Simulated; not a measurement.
## (AlP)1(ZnS)2 [001] superlattice, started as zinc blende: phonons and vibrational spectra

Task: relax (AlP)1(ZnS)2 [001] superlattice, started as zinc blende, then find its harmonic phonons.

Method: DFT LDA, scalar-relativistic, plane waves, PAW.

The structure was built from a prototype and need not be the compound's stable phase.

### 1. The structure

It takes space group Imm2 (No. 44, orthorhombic). The conventional cell has a = 3.837 Å, b = 3.837 Å, c = 16.280 Å, α = 90.00°, β = 90.00°, γ = 90.00°. Al has 2 P at 2.35 Å and 2 S at 2.35 Å nearest. Nearest to P lie 2 Zn at 2.35 Å and 2 Al at 2.35 Å. S has 4 Zn at 2.35 Å nearest. S has 2 Zn at 2.35 Å and 2 Al at 2.35 Å nearest. Zn has 2 P at 2.35 Å and 2 S at 2.35 Å nearest. Zn has 4 S at 2.35 Å nearest. Farther neighbours and most contacts between anions are not listed.

### 2. Coarse relaxation

The start is far from rest, so a relaxation with loose tolerances brings it close first.

Contents of input.yaml:

```yaml
crystal:
  lattice:
    - [2.71333, 2.71333, 0.0]
    - [-2.71333, 2.71333, 0.0]
    - [2.71333, 0.0, 8.14]
  atoms:
    - { symbol: Al, position: [0.0, 0.0, 0.0] }
    - { symbol: P, position: [0.416667, 0.083333, 0.166667] }
    - { symbol: S, position: [0.75, 0.75, 0.5] }
    - { symbol: S, position: [0.083333, 0.416667, 0.833333] }
    - { symbol: Zn, position: [0.333333, 0.666667, 0.333333] }
    - { symbol: Zn, position: [0.666667, 0.333333, 0.666667] }
kpoints:
  mp_grid: { grid: [6, 6, 6] }
hamiltonian:
  xc: lda
scf:
  occupations: { method: gaussian, width: 0.1 }
output:
  forces: true
  stress: true
  eigenvalues: true
relax:
  adjacent_minimum: "off"
  f_tol: 0.05
  max_steps: 80
  cell: { stress_tol: 0.5 }
```

Command:

```console
> dft run input.yaml --threads 8 --pin off --max-ram 14336MiB --backend cpu --events-out ev --progress --plain --runs-dir out
```

Numbers of over 12 decimals in the logs are rounded to 6 here.

The program printed:

```text
[...]
- [-2.689922, 2.689922, 1.3221872543149768e-17]
    - [2.685573, -0.00434937, 7.925224]
  atoms:
    - { symbol: Al, position: [-0.00381541, 0.00381541, 0.00763082] }
    - { symbol: P, position: [0.415864, 0.084136, 0.168272] }
    - { symbol: S, position: [0.748297, 0.751703, 0.503405] }
    - { symbol: S, position: [0.083842, 0.416158, 0.832316] }
    - { symbol: Zn, position: [0.335603, 0.664397, 0.328795] }
    - { symbol: Zn, position: [0.670209, 0.329791, 0.659581] }
[key lines of the parts left out:]
SCF converged after 4 iterations
Free energy (F): -9474.740064 eV
Fermi energy:    7.211124 eV
P = ⅓ Tr σ = 0.0255 GPa (0.255 kbar)
```

It took 9.8 s on 8 threads of Intel Xeon Platinum 8488C (Sapphire Rapids), shared host; peak memory 0.62 GiB; 63 s of CPU time.

The steps of the relaxation:

| step | energy less that of the first step (eV) | largest force component (eV/Å) | pressure (GPa) | volume (Å³) |
| --- | --- | --- | --- | --- |
| 1 | 0.0000 | 1.0354 | -3.82 | 119.86 |
| 2 | -0.1257 | 0.3282 | -1.29 | 116.07 |
| 3 | -0.1412 | 0.0914 | 0.20 | 114.08 |
| 4 | -0.1420 | 0.0373 | 0.03 | 114.32 |
| 5* | -0.1405 | 0.0375 | 0.03 | 114.32 |

Relaxation steps marked * repeat the geometry before them on a plane-wave basis chosen anew for their cell, so energy and pressure can jump there.

The run keeps the 4 symmetry operations that it works with, so distortions that break them were not tested.

| conventional cell, symmetrised | before | after | change |
| --- | --- | --- | --- |
| a (Å) | 3.837 | 3.792 | -1.2 % |
| b (Å) | 3.837 | 3.804 | -0.9 % |
| c (Å) | 16.280 | 15.850 | -2.6 % |
| volume (Å³/atom) | 19.98 | 19.05 | -4.6 % |

The atoms that moved most (Å, as changes of fractional coordinates times the final cell):

| atom | dx | dy | dz | length |
| --- | --- | --- | --- | --- |
| Al1 | 0.000 | 0.000 | 0.060 | 0.060 |
| Zn6 | 0.000 | 0.000 | -0.056 | 0.056 |
| Zn5 | 0.000 | 0.000 | -0.036 | 0.036 |
| S3 | 0.000 | 0.000 | 0.027 | 0.027 |
| P2 | 0.000 | 0.000 | 0.013 | 0.013 |
| S4 | 0.000 | 0.000 | -0.008 | 0.008 |

Final coordinates:

```cif
data_structure
_symmetry_space_group_name_H-M 'P 1'
_symmetry_Int_Tables_number 1
_cell_length_a 3.7918
_cell_length_b 3.8041
_cell_length_c 8.3679
_cell_angle_alpha 103.138
_cell_angle_beta 76.905
_cell_angle_gamma 90.000
_cell_volume 114.32
loop_
_atom_site_label
_atom_site_type_symbol
_atom_site_fract_x
_atom_site_fract_y
_atom_site_fract_z
_atom_site_occupancy
Al1 Al 0.99618 0.00382 0.00763 1
P2 P 0.41586 0.08414 0.16827 1
S3 S 0.74830 0.75170 0.50341 1
S4 S 0.08384 0.41616 0.83232 1
Zn5 Zn 0.33560 0.66440 0.32879 1
Zn6 Zn 0.67021 0.32979 0.65958 1
```

Numbers from this step:

```
pressure           : 0.02551 GPa
gap on the k-mesh  : 1.466 eV
volume per atom    : 19.05 Å³
direct gap on mesh : 1.516 eV
```

In this step the volume went from 19.98 to 19.05 Å³/atom.

### 3. Bringing the structure to rest

The cell and atoms are relaxed, since residual forces and stress would shift the frequencies.

Contents of input.yaml:

```yaml
crystal:
  lattice:
    - [2.6812232783, 2.6812232783, 0.0]
    - [-2.6899220139, 2.6899220139, 0.0]
    - [2.6855726461, -0.0043493678, 7.9252236412]
  atoms:
    - { symbol: Al, position: [-0.0038154087, 0.0038154087, 0.0076308174] }
    - { symbol: P, position: [0.4158642377, 0.0841357623, 0.1682715247] }
    - { symbol: S, position: [0.7482974236, 0.7517025764, 0.5034051528] }
    - { symbol: S, position: [0.0838418846, 0.4161581154, 0.8323162307] }
    - { symbol: Zn, position: [0.3356025034, 0.6643974966, 0.3287949931] }
    - { symbol: Zn, position: [0.6702093594, 0.3297906406, 0.6595812812] }
kpoints:
  mp_grid: { grid: [6, 6, 6] }
hamiltonian:
  xc: lda
scf:
  occupations: { method: gaussian, width: 0.02 }
output:
  forces: true
  stress: true
  eigenvalues: true
relax:
  adjacent_minimum: "off"
  f_tol: 0.005
  max_steps: 80
  cell: { stress_tol: 0.05 }
```

The program printed:

```text
[...]
Crystal: 6 atoms, lattice volume = 114.318 Å³
Basis set: ecut = 420 eV, 2223 PW (Γ)
Bands: 28, of which v1, the nominal top of the filled ones, is band 22 counted from 1 (21 counted from 0)
Symmetry: 4 space group operations
[...]
k-points: 46 of 216 (time reversal used)
[...]
- [2.682033, 2.682033, 0]
    - [-2.690518, 2.690518, 0]
    - [2.686275, -0.00424241, 7.924522]
  atoms:
    - { symbol: Al, position: [-0.00371657, 0.00371657, 0.00743313] }
    - { symbol: P, position: [0.415807, 0.084193, 0.168387] }
    - { symbol: S, position: [0.748194, 0.751806, 0.503612] }
    - { symbol: S, position: [0.083677, 0.416323, 0.832646] }
    - { symbol: Zn, position: [0.335743, 0.664257, 0.328515] }
    - { symbol: Zn, position: [0.670296, 0.329704, 0.659408] }
[key lines of the parts left out:]
SCF converged after 5 iterations
Free energy (F): -9474.740200 eV
Fermi energy:    7.196610 eV
P = ⅓ Tr σ = -0.0069 GPa (-0.069 kbar)
```

The job ended after 6.4 s (8 threads; peak memory 0.6 GiB; 45 s of CPU time).

Little changed from the start: no atom moved by 0.005 Å and no cell edge by 0.1 %.

Numbers from this step:

```yaml
pressure: -0.006886 GPa
volume_per_atom: 19.06 Å³
```

In this step the volume went from 19.05 to 19.06 Å³/atom.

### 4. Relaxing to small forces for the phonons

Phonons need a cell at rest on their own settings, so the relaxation is repeated with tight tolerances on forces and stress on the k mesh and occupations of the first response run.

Contents of input.yaml:

```yaml
crystal:
  lattice:
    - [2.6820330447, 2.6820330447, 0.0]
    - [-2.6905178595, 2.6905178595, 0.0]
    - [2.6862754521, -0.0042424074, 7.9245224714]
  atoms:
    - { symbol: Al, position: [-0.0037165657, 0.0037165657, 0.0074331315] }
    - { symbol: P, position: [0.4158067456, 0.0841932544, 0.1683865088] }
    - { symbol: S, position: [0.7481939665, 0.7518060335, 0.503612067] }
    - { symbol: S, position: [0.083677219, 0.416322781, 0.8326455621] }
    - { symbol: Zn, position: [0.3357425634, 0.6642574366, 0.3285148732] }
    - { symbol: Zn, position: [0.6702960713, 0.3297039287, 0.6594078573] }
kpoints:
  mp_grid: { grid: [8, 8, 8] }
hamiltonian:
  xc: lda
scf:
  occupations: { method: fixed }
output:
  forces: true
  stress: true
  eigenvalues: true
relax:
  adjacent_minimum: "off"
  f_tol: 0.001
  max_steps: 60
  cell: { stress_tol: 0.01 }
```

The program printed:

```text
[...]
Crystal: 6 atoms, lattice volume = 114.368 Å³
Basis set: ecut = 420 eV, 2223 PW (Γ)
Bands: 28, of which v1, the nominal top of the filled ones, is band 22 counted from 1 (21 counted from 0)
Symmetry: 4 space group operations
[...]
k-points: 95 of 512 (time reversal used)
[...]
- [-2.689596, 2.689596, 1.5464119036084938e-19]
    - [2.685177, -0.00441913, 7.929756]
  atoms:
    - { symbol: Al, position: [-0.00369763, 0.00369763, 0.00739526] }
    - { symbol: P, position: [0.415779, 0.084221, 0.168443] }
    - { symbol: S, position: [0.748200, 0.751800, 0.503600] }
    - { symbol: S, position: [0.083696, 0.416304, 0.832609] }
    - { symbol: Zn, position: [0.335728, 0.664272, 0.328543] }
    - { symbol: Zn, position: [0.670295, 0.329705, 0.659409] }
[key lines of the parts left out:]
SCF converged after 6 iterations
Free energy (F): -9474.745737 eV
Fermi energy:    6.468213 eV
P = ⅓ Tr σ = -0.0008 GPa (-0.008 kbar)
```

The job ended after 12 s (8 threads; peak memory 0.72 GiB).

Little changed from the start: no atom moved by 0.005 Å and no cell edge by 0.1 %.

Numbers from this step:

- pressure: -8.16e-4 GPa
- gap on the k-mesh: 1.462 eV
- direct gap on mesh: 1.514 eV

The largest force component left is 0.50 meV/Å and the pressure is -0.001 GPa, within the tolerances set. The cell now holds 19.06 Å³/atom.

(Continued in part 2 of 2.)

[Logs are printed without paths, hosts, clocks, repeated set-up lines and the standing remarks that a program may print on its own settings, such as how far it seeks lower states.]

[Hosts, paths, dates, database ids (printed as entryN), source tags and the programs' standing remarks are cut or masked in the printed files.]
